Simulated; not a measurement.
## TiS2 (model cell, started as fluorite): following an unstable mode

Aim: this structure of TiS2 (model cell, started as fluorite) is to be tested for unstable modes, and one is followed downhill.

Main program and level: unnamed code; DFT PBE, scalar-relativistic, plane waves, PAW.

The structure was built from a prototype and need not be the compound's stable phase.

## 1. Starting point

It takes space group Fm-3m (No. 225, cubic). Conventional cell: a = 5.994 Å, b = 5.994 Å, c = 5.994 Å, α = 90.00°, β = 90.00°, γ = 90.00°. Ti has 8 S at 2.60 Å nearest. Nearest to S lie 4 Ti at 2.60 Å. Farther neighbours and most contacts between anions are not listed.

Coordinates:

```cif
data_structure
_symmetry_space_group_name_H-M 'Fm-3m'
_symmetry_Int_Tables_number 225
_cell_length_a 5.9945
_cell_length_b 5.9945
_cell_length_c 5.9945
_cell_angle_alpha 90.000
_cell_angle_beta 90.000
_cell_angle_gamma 90.000
_cell_volume 215.40
loop_
_atom_site_label
_atom_site_type_symbol
_atom_site_symmetry_multiplicity
_atom_site_Wyckoff_symbol
_atom_site_fract_x
_atom_site_fract_y
_atom_site_fract_z
_atom_site_occupancy
Ti1 Ti 4 a 0.00000 0.00000 0.00000 1
S1 S 8 c 0.25000 0.75000 0.75000 1
```

## 2. Phonons on a q mesh

The cell comes from relaxations at this level that are not shown. Stability and thermal properties need the whole zone. Linear response on a 4×4×4 q mesh gives force constants as far as a supercell of that size would.

Input file input.yaml:

```yaml
crystal:
  lattice:
    - [0.0, 2.9972305615, 2.9972305615]
    - [2.9972305615, 0.0, 2.9972305615]
    - [2.9972305615, 2.9972305615, 0.0]
  atoms:
    - { symbol: Ti, position: [0.0, 0.0, 0.0] }
    - { symbol: S, position: [0.25, 0.25, 0.25] }
    - { symbol: S, position: [0.75, 0.75, 0.75] }
kpoints:
  mp_grid: { grid: [12, 12, 12] }
hamiltonian:
  xc: pbe
scf:
  occupations: { method: methfessel_paxton, width: 0.15 }
output:
  eigenvalues: true
phonons:
  method: dfpt
  qmesh: [4, 4, 4]
  temperatures: { t_max: 1000, t_step: 50 }
  qpath:
    path:
      - [[0.0, 0.0, 0.0], [0.5, 0.0, 0.5], [0.625, 0.25, 0.625]]
      - [[0.375, 0.375, 0.75], [0.0, 0.0, 0.0], [0.5, 0.5, 0.5], [0.5, 0.25, 0.75], [0.5, 0.0, 0.5]]
    npoints: 10
```

Command:

```sh
dft run input.yaml --threads 4 --pin off --max-ram 7168MiB --backend cpu --events-out ev --progress --plain --runs-dir out
```

Numbers of over 12 decimals in the logs are rounded to 6 here.

What it wrote:

```text
Warning: phonons: the dynamical matrix that this run interpolates holds no multipole term above the dipole-dipole one, and a site of this crystal is no centre of inversion, so its interpolated transverse optical and acoustic branches and sound speeds can stay off near Gamma, and the density of states and the thermodynamics with them. What a run solves at a wave vector of phonons.qpoints, Gamma apart, where the deck admits one, is free of this, and under fd what a larger phonons.supercell samples
Engine: dft, aarch64-unknown-linux-gnu
Pseudopotentials: kind: paw
Pseudopotential: Ti, paw, valence charge 12, recommended cutoff 420 eV (normal), Ti.paw
Pseudopotential: S, paw, valence charge 6, recommended cutoff 420 eV (normal), S.paw
Functional definition: PBE
  parameter kappa = 0.804
  parameter beta = 0.066725
  exchange = pbe_x(kappa = kappa, mu = beta*pi^2/3)
  correlation = pbe_c(beta = beta)
Crystal: 3 atoms, lattice volume = 53.851 Å³
Basis set: ecut = 420 eV, 1067 PW (Γ), exchange–correlation on 60×60×60 points (8 copies of the dense FFT grid, shifted against one another)
Bands: 16, of which v1, the nominal top of the filled ones, is band 12 counted from 1 (11 counted from 0)
Symmetry: 48 space group operations
k-points: 72 of 1728
Non-local potential: Ti, projectors of the file, l = 0: 3, l = 1: 2, l = 2: 3, l = 3: 1
Non-local potential: S, projectors of the file, l = 0: 2, l = 1: 2, l = 2: 2
PAW form: soft (Blöchl's): semilocal exchange-correlation on the pseudo side does not see the compensation charge
PAW one-centre angular grid: Ti, 590 points (default); XC on 64 Gauss nodes
PAW one-centre angular grid: S, 110 points (default); XC on 64 Gauss nodes
Initial density: superposition of atomic densities (neutral atoms: chi_scale 0, normalization atom), corrected by the library's trained network
Initial wavefunctions: pseudopotential atomic-orbital guess
Functional: x = pbe(κ = 0.804, μ = 0.219515), c = pbe(β = 0.066725)
SCF iter   1: F=—  HF=-4306.383720 eV  |F-HF|=—  |Δ(HF+E_count)|=         —  Δρ=4.23e-3  dr2=4.70e-3  ethr=1.77e-3  ⟨swp⟩=5.0  Hψ=5895  notcnv=0
preconditioner: auto → LDOS  [metal: Δε(μ)=0.005 eV  Ē_g=6.932 eV  σ=0.150 eV  W_gap=0.03  n_scr=14 (ndim 8)  ℏωp=20.2 eV  f_vac=0.022  D(μ)=3.93/eV (n_scr^D=58)  β→1.0]
SCF iter   2: F=—  HF=-4306.385348 eV  |F-HF|=—  |Δ(HF+E_count)|=   1.63e-3  S|Δr|=    0.00e0  Δρ=1.54e-3  dr2=2.34e-3  ethr=1.96e-5  ⟨swp⟩=2.7  Hψ=2623  notcnv=0
SCF iter   3: F=—  HF=-4306.385119 eV  |F-HF|=—  |Δ(HF+E_count)|=   2.29e-4  S|Δr|=    0.00e0  Δρ=5.77e-4  dr2=1.15e-4  ethr=9.76e-6  ⟨swp⟩=2.5  Hψ=1685  notcnv=0
SCF iter   4: F=—  HF=-4306.385134 eV  |F-HF|=—  |Δ(HF+E_count)|=   1.52e-5  S|Δr|=    0.00e0  Δρ=1.80e-4  dr2=1.54e-5  ethr=4.78e-7  ⟨swp⟩=2.0  Hψ=1660  notcnv=0
SCF iter   5: F=—  HF=-4306.385135 eV  |F-HF|=—  |Δ(HF+E_count)|=   1.02e-6  S|Δr|=    0.00e0  Δρ=4.94e-5  dr2=4.94e-7  ethr=6.43e-8  ⟨swp⟩=2.8  Hψ=2162  notcnv=0
SCF iter   6: F=—  HF=-4306.385136 eV  |F-HF|=—  |Δ(HF+E_count)|=   1.06e-6  S|Δr|=    0.00e0  Δρ=1.02e-5  dr2=5.02e-8  ethr=2.06e-9  ⟨swp⟩=2.9  Hψ=2125  notcnv=0
SCF iter   7: F=—  HF=-4306.385136 eV  |F-HF|=—  |Δ(HF+E_count)|=   1.18e-8  S|Δr|=    0.00e0  Δρ=1.52e-6  dr2=1.53e-9  ethr=2.09e-10  ⟨swp⟩=2.1  Hψ=1350  notcnv=0
SCF iter   8: F=-4306.385136 eV  HF=-4306.385136 eV  |F-HF|=7.28e-12  |Δ(HF+E_count)|=  3.01e-10  S|Δr|=    0.00e0  Δρ=1.15e-7  dr2=6.52e-12  ethr=1.00e-12  ⟨swp⟩=4.6  Hψ=6033  notcnv=0
SCF 1 converged in 8 iterations: F = -4306.385136 eV  dr2 = 6.52e-12
  greatest PAW one-centre occupation: 0.999 electrons in one spin orbital (limit 2), on the Ti atom at site 0 (counted from 0), in its partial waves of l = 0
Initial density: read from a saved state, or passed on in memory by an earlier SCF of this step, an earlier step, the calling program or the single point that the run made first
iter 1 solved again at ethr=3.94e-8 eV; its pass at ethr=3.10e-3 eV (dr2=9.46e-6 eV) is discarded
SCF iter   1: F=—  HF=-4306.385136 eV  |F-HF|=—  |Δ(HF+E_count)|=         —  Δρ=2.17e-7  dr2=3.51e-11  ethr=3.94e-8  ⟨swp⟩=3.1  Hψ=9143  notcnv=0
eigensolver tolerance schedule: the retry pair's looser diagonalisation over-reported the residual by 269660.13 of it (diagonalisation noise at an unbounded share of the residual, at the tolerance the schedule requests for it); recorded, not acted on — ethr = c·dr2/N_el stays at c = 1.0e-1
preconditioner: auto → LDOS  [metal: Δε(μ)=0.006 eV  Ē_g=6.938 eV  σ=0.150 eV  W_gap=0.03  n_scr=14 (ndim 8)  ℏωp=20.2 eV  f_vac=0.019  D(μ)=3.91/eV (n_scr^D=50)  β→1.0]
SCF iter   2: F=—  HF=-4306.385136 eV  |F-HF|=—  |Δ(HF+E_count)|=   4.01e-7  S|Δr|=    0.00e0  Δρ=1.33e-7  dr2=7.54e-12  ethr=1.00e-12  ⟨swp⟩=2.9  Hψ=5374  notcnv=0
SCF iter   3: F=-4306.385136 eV  HF=-4306.385136 eV  |F-HF|=0.00e0  |Δ(HF+E_count)|=  1.82e-12  S|Δr|=    0.00e0  Δρ=4.29e-8  dr2=6.60e-13  ethr=1.00e-12  ⟨swp⟩=1.0  Hψ=2594  notcnv=0
SCF 2 converged in 3 iterations: F = -4306.385136 eV  dr2 = 6.60e-13
phonons: the bands overlap, so this run is a metal and interpolates without the dipole-dipole term. If the crystal is really an insulator or semiconductor, its LO-TO splitting is missing
NSCF: frozen V_eff on 72 k-points
NSCF: frozen V_eff on 163 k-points
DFPT response loops at q = (0, 0, 0) (fractional): preconditioner auto → Kerker (q_TF=auto, 2.384 Å⁻¹) (partly filled bands, converged f_vac=0.019); β = 1.00, the filter's whole step (`scf.mixing.beta` (0.50) is not read by the response loops under this deck's `scf.mixing.preconditioner`; to damp them name `kerker` or `kerker_dos`, under which they read `scf.mixing.beta`, and type it under 1.00, their step now; both keys bind the ground state too); Broyden in place of MSR1
NSCF: frozen V_eff on 1872 k-points
DFPT response loops at q = (0, 0, 0.25) (fractional): mixed as the last ones told, above
NSCF: frozen V_eff on 952 k-points
DFPT response loops at q = (0, 0, -0.5) (fractional): mixed as the last ones told, above
NSCF: frozen V_eff on 1020 k-points
DFPT response loops at q = (0, 0.25, 0.25) (fractional): mixed as the last ones told, above
NSCF: frozen V_eff on 3456 k-points
DFPT response loops at q = (0, 0.25, -0.5) (fractional): mixed as the last ones told, above
NSCF: frozen V_eff on 1872 k-points
DFPT response loops at q = (0, 0.25, -0.25) (fractional): mixed as the last ones told, above
NSCF: frozen V_eff on 560 k-points
DFPT response loops at q = (0, -0.5, -0.5) (fractional): mixed as the last ones told, above
NSCF: frozen V_eff on 1020 k-points
DFPT response loops at q = (0.25, -0.5, -0.25) (fractional): mixed as the last ones told, above
SCF converged after 8 iterations
Stability not checked: this state was not tested for a lower state beside it, because cold or Methfessel-Paxton smearing, or corrected tetrahedra, fill the levels in a way that the test cannot read (fill_not_monotonic; see scf.lower_state_search)
Free energy (F): -4306.385136 eV
Harris-Foulkes:  -4306.385136 eV  (|F-HF|=7.28e-12)
Internal energy: -4306.386143 eV  (E = F + TS)
E sigma→0 (E₀):  -4306.385388 eV
Entropy (-TS):   0.001007 eV (0.336 meV/atom)
Fermi energy:    9.624428 eV
--- Per-component energies (eV) ---
  E_band       = -184.557025
  E_kinetic    = 484.891762
  E_local      = -1253.340628  (includes V_loc(G=0)·N_el)
  E_nonlocal   = 64.586971
  E_hartree    = 497.968019
  E_xc         = -292.279615
  E_vxc        = -297.636677  (∫ρ·V_xc dr)
  E_paw        = -2247.111801  (= ΣΔE_a)
  E_vpaw       = -178.994601  (= ΣTr[D̂ρ^β])
  E_aug_tail   = 0.000116  (compensation charges beyond the density's cutoff)
  E_ewald      = -1561.100967
  E_smearing   = 0.001007  (= −TS)
  E_closure    = 0.000000  (closes the sum)
  Σ components = -4306.385136   (vs F -4306.385136, Δ=0.00e0)
--- Band table (eV; the first three rows and the last of 72) ---
  k-point 0: bands = [... 8 lower, 4.4562, 8.9575, 8.9575, 8.9575, 9.3587, 9.3587, 12.4191, 12.4191]
  k-point 1: bands = [... 8 lower, 4.6107, 8.5577, 8.5577, 8.7204, 9.6822, 9.6822, 12.0823, 12.3191]
  k-point 2: bands = [... 8 lower, 5.0118, 8.0132, 8.0132, 8.1409, 9.9653, 9.9653, 11.5081, 12.1725]
  k-point 71: bands = [... 8 lower, 6.2241, 6.2241, 7.9091, 9.9096, 10.1113, 10.1611, 11.0608, 11.0608]
--- Phonons (Γ-DFPT): 2 representative perturbations + reference (Σ response iterations 6) ---
  ASR residual: 1.869e-5 → 0.000e0 eV/Å²; symmetrization residual: 1.133e-6 eV/Å²
  ASR residual per site (eV/Å²): 1.06e-5 1.87e-5 1.87e-5
  Γ frequencies (cm⁻¹): 0.00 0.00 0.00 170.92 170.92 170.92 236.65 236.65 236.65
--- Phonons (arbitrary-q DFPT): 8 irreducible q on the 4×4×4 mesh ---
  q = [0.0000, 0.0000, 0.0000] (star 1, of the zone-centre solve; hermiticity 5.61e-7, symmetrization 2.84e-12): -0.00 0.00 0.00 170.92 170.92 170.92 236.65 236.65 236.65
  q = [0.0000, 0.0000, 0.2500] (star 8, 2 solved perturbations on 936 of 1728 k-point pairs; hermiticity 7.70e-7, symmetrization 1.96e-12): 41.10 41.10 89.83 104.87 104.87 130.36 213.89 228.95 228.95
  q = [0.0000, 0.0000, -0.5000] (star 4, 2 solved perturbations on 476 of 1728 k-point pairs; hermiticity 3.71e-7, symmetrization 2.57e-13): -70.66 -70.66 83.28 83.28 115.47 200.31 209.44 220.74 220.74
  q = [0.0000, 0.2500, 0.2500] (star 6, 4 solved perturbations in 1608 linear systems a pass and spin channel, the states on 510 of 1728 k-point pairs; hermiticity 6.03e-7, symmetrization 3.63e-13): -66.75 -66.75 62.89 84.19 84.19 156.43 237.06 237.06 248.66
  q = [0.0000, 0.2500, -0.5000] (star 24, 4 solved perturbations in 5328 linear systems a pass and spin channel, the states on 1728 of 1728 k-point pairs; hermiticity 3.01e-7, symmetrization 1.44e-12): -125.54 -88.26 -49.52 111.01 119.63 162.10 218.68 235.57 274.95
  q = [0.0000, 0.2500, -0.2500] (star 12, 4 solved perturbations in 2892 linear systems a pass and spin channel, the states on 936 of 1728 k-point pairs; hermiticity 6.46e-7, symmetrization 1.52e-12): -104.45 -36.87 25.32 114.06 155.45 179.35 186.71 231.00 253.72
  q = [0.0000, -0.5000, -0.5000] (star 3, 4 solved perturbations in 886 linear systems a pass and spin channel, the states on 280 of 1728 k-point pairs; hermiticity 2.13e-8, symmetrization 1.32e-13): -264.59 -110.33 -110.33 127.99 127.99 202.64 225.36 225.36 308.99
  q = [0.2500, -0.5000, -0.2500] (star 6, 4 solved perturbations in 1544 linear systems a pass and spin channel, the states on 510 of 1728 k-point pairs; hermiticity 2.67e-7, symmetrization 1.40e-12): -168.66 -107.12 -104.87 101.90 101.90 172.93 172.93 270.84 282.72
  sum rule: each row above includes the acoustic sum rule's correction from the zone centre's row sums; it moved no ω² by more than (0.40 cm⁻¹)²
  mesh force constants: q→R imaginary residual 1.41e-17; ASR residual 1.869e-5 → 0.000e0 eV/Å²; symmetrization residual 1.776e-15 eV/Å²
  interpolated dispersion: 62 rows × 9 modes
  density of states and harmonic sums: on the 20×20×20 q-mesh, interpolated from the force constants of a 4×4×4 supercell (no non-analytic term)
  largest difference from the sums on the solved wave vectors: F 2.41e-2 eV, S 3.67e-5 and C_V 1.26e-5 eV/K
  zero-point energy: 0.069905 eV/cell   skipped modes (ω ≤ 0): 599, of them read as no rigid motion or as one in doubt: 596 (2.427e0 modes/cell left out, lowest -264.59 cm⁻¹)   left out of the sums: 2.70e-1 of the cell's modes: C_V's classical limit lies that fraction below 3 k_B per atom; for a crystal, a wire or a layer, F and S can be off by more, and a phonons.interpolated_qmesh denser along its periods is the remedy for the sampling
```

Elapsed: 5.9 min, on 4 threads of Arm Neoverse V1, shared host; peak memory 3.6 GiB; 23 min of CPU time.

Numbers from this step:

```yaml
volume_per_atom: 17.95 Å³
gap_on_the_k_mesh: 0 eV
sum_rule_residual_before_enforcement: 1.87e-5 eV/Å²
lowest_frequency_on_the_path: -264.6 cm⁻¹
point_group: m-3m
highest_frequency_on_the_path_or_at_a_solved_wavevector: 309 cm⁻¹
highest_optical_mode_at_the_zone_centre_no_lo_to_term: 236.7 cm⁻¹
lowest_optical_zone_centre_mode: 170.9 cm⁻¹
lowest_mode_on_the_q_mesh_acoustic_modes_at_gamma_apart: -264.6 cm⁻¹
```

Frequencies (cm⁻¹) solved at each irreducible wavevector; negative means imaginary. Frequencies by wavevector, by row:

| q in reciprocal lattice units | star | mode 1 | mode 2 | mode 3 | mode 4 | mode 5 | mode 6 | mode 7 | mode 8 | mode 9 |
| --- | --- | --- | --- | --- | --- | --- | --- | --- | --- | --- |
| 0 0 0 | 1 | 0 | 0 | 0 | 170.9 | 170.9 | 170.9 | 236.7 | 236.7 | 236.7 |
| 0 0 0.25 | 8 | 41.1 | 41.1 | 89.8 | 104.9 | 104.9 | 130.4 | 213.9 | 228.9 | 228.9 |
| 0 0 -0.5 | 4 | -70.7 | -70.7 | 83.3 | 83.3 | 115.5 | 200.3 | 209.4 | 220.7 | 220.7 |
| 0 0.25 0.25 | 6 | -66.8 | -66.8 | 62.9 | 84.2 | 84.2 | 156.4 | 237.1 | 237.1 | 248.7 |
| 0 0.25 -0.5 | 24 | -125.5 | -88.3 | -49.5 | 111 | 119.6 | 162.1 | 218.7 | 235.6 | 274.9 |
| 0 0.25 -0.25 | 12 | -104.5 | -36.9 | 25.3 | 114.1 | 155.4 | 179.3 | 186.7 | 231 | 253.7 |
| 0 -0.5 -0.5 | 3 | -264.6 | -110.3 | -110.3 | 128 | 128 | 202.6 | 225.4 | 225.4 | 309 |
| 0.25 -0.5 -0.25 | 6 | -168.7 | -107.1 | -104.9 | 101.9 | 101.9 | 172.9 | 172.9 | 270.8 | 282.7 |

Interpolated from a 4×4×4 q mesh. Phonon branches along the path, in cm⁻¹:

```csv
point,branch 1,branch 2,branch 3,branch 4,branch 5,branch 6,branch 7,branch 8,branch 9
Γ,0,0,0,171,171,171,237,237,237
halfway,-67,-67,63,84,84,156,237,237,249
X,-265,-110,-110,128,128,203,225,225,309
halfway,-241,-108,-107,114,123,193,222,231,305
U,-178,-95,-77,87,126,163,213,242,292
jump to K,-178,-95,-77,87,126,163,213,242,292
halfway,-101,-54,58,114,160,184,193,208,247
Γ,0,0,0,171,171,171,237,237,237
halfway,41,41,90,105,105,130,214,229,229
L,-71,-71,83,83,116,200,209,221,221
halfway,-81,-60,59,80,121,161,201,252,254
W,-169,-107,-105,102,102,173,173,271,283
halfway,-223,-110,-92,61,142,182,209,245,301
X,-265,-110,-110,128,128,203,225,225,309
```

The phonon branches as a text plot (rows in cm⁻¹):

```
    297 |        **********                                 *****
    273 |       *          **                          *****
    249 | ******         *************              ****    ***
    225 |**  *************   *** ********************         ***
    201 |  **    *******  ***  *****         ***********    *****
    178 |****   *       **   *****   ****     **    **  **** *
    154 | *    *          * *** ******   *   *        **    **
    130 |  * **   ***********       *     ***         *    *  ***
    106 |   *   **     **    *****          * ******** ****
     82 |  * ***         ****     **       ********* ***   *  *
     58 |      *            *   *****    **         * *
     34 | *                    *    **  ******
     10 |*                 *          ***
    -14 | **                 **      *                       *
    -38 |   ***                  ****         *     **
    -61 |      *            *  ***             *********    *
    -85 |       *        ***                          ***    *
   -109 |       **********  *****                       *********
   -133 |                  *
   -157 |                                                **
   -181 |        *        *                                *
   -205 |                *                                  **
   -229 |         **    *                                     *
   -253 |           ****                                       **
         Γ           X  U|K            Γ         L        W     X
```

Symmetry leaves 8 wavevectors to solve. The lowest mode among them, the acoustic zeros apart, lies at q = (0, -0.5, -0.5) and is imaginary, 264.6i cm⁻¹, so the energy falls along it.

## 3. The mode frozen in, largest atomic shift 0 Å

The mode followed lies at q = (0, -0.5, -0.5) with frequency 264.6i cm⁻¹, the softest among the wavevectors solved. At small amplitude the distorted cell has space group no. 137 by a symmetry search on the positions. The undistorted cell that holds it gives the zero of energy on the same k mesh.

System of this step: TiS2 (model cell, started as fluorite). The structure is cubic, space group Fm-3m (No. 225). The conventional cell has a = 5.994 Å, b = 5.994 Å, c = 5.994 Å, α = 90.00°, β = 90.00°, γ = 90.00°. Nearest to Ti lie 8 S at 2.60 Å. Nearest to S lie 4 Ti at 2.60 Å. Farther neighbours and most contacts between anions are not listed.

Input file input.yaml:

```yaml
crystal:
  lattice:
    - [0.0, -2.9972305615, -2.9972305615]
    - [0.0, 2.9972305615, -2.9972305615]
    - [5.994461123, 0.0, 0.0]
  atoms:
    - { symbol: Ti, position: [0.0, 0.0, 0.0] }
    - { symbol: Ti, position: [0.5, 0.5, 0.5] }
    - { symbol: S, position: [0.0, 0.5, 0.75] }
    - { symbol: S, position: [0.5, 0.0, 0.25] }
    - { symbol: S, position: [1.0, 0.5, 0.25] }
    - { symbol: S, position: [0.5, 0.0, 0.75] }
kpoints:
  mp_grid: { grid: [8, 8, 6] }
hamiltonian:
  xc: pbe
scf:
  occupations: { method: methfessel_paxton, width: 0.15 }
output:
  forces: true
  stress: true
  eigenvalues: true
```

What it wrote:

```text
[...]
Crystal: 6 atoms, lattice volume = 107.701 Å³
Basis set: ecut = 420 eV, 2101 PW (Γ), exchange–correlation on 60×60×90 points (8 copies of the dense FFT grid, shifted against one another)
Bands: 30, of which v1, the nominal top of the filled ones, is band 24 counted from 1 (23 counted from 0)
Symmetry: 32 space group operations
[...]
k-points: 60 of 384
[...]
k-point 0: bands = [... 20 lower, 8.9611, 8.9611, 8.9645, 9.3474, 9.3498, 9.3927, 10.0345, 10.4568, ... 2 higher]
  k-point 1: bands = [... 20 lower, 7.9957, 8.9360, 8.9360, 9.3905, 9.4493, 9.4640, 9.8149, 9.9824, ... 2 higher]
  k-point 2: bands = [... 20 lower, 8.1960, 8.1960, 8.8113, 8.8113, 9.5049, 9.6518, 9.8454, 9.9823, ... 2 higher]
  k-point 59: bands = [... 20 lower, 7.9047, 7.9047, 9.8971, 9.8971, 10.1157, 10.1157, 10.1520, 10.1520, ... 2 higher]
[key lines of the parts left out:]
SCF converged after 6 iterations
Free energy (F): -8612.759952 eV
Fermi energy:    9.605457 eV
P = ⅓ Tr σ = 0.0796 GPa (0.796 kbar)
```

Run time: 2.6 s. Hardware: 4 threads; peak memory 0.49 GiB; 9.9 s of CPU time.

Numbers from this step:

| Quantity | Value |
| --- | --- |
| pressure | 0.07959 GPa |
| energy from the undistorted cell | 0 meV/atom |

The run ends at a pressure of 0.08 GPa.

(Part 1 of 3 ends here.)

[Logs are printed without paths, hosts, clocks, repeated set-up lines and the standing remarks that a program may print on its own settings, such as how far it seeks lower states.]

[Hosts, paths, dates, database ids (printed as entryN), source tags and the programs' standing remarks are cut or masked in the printed files.]
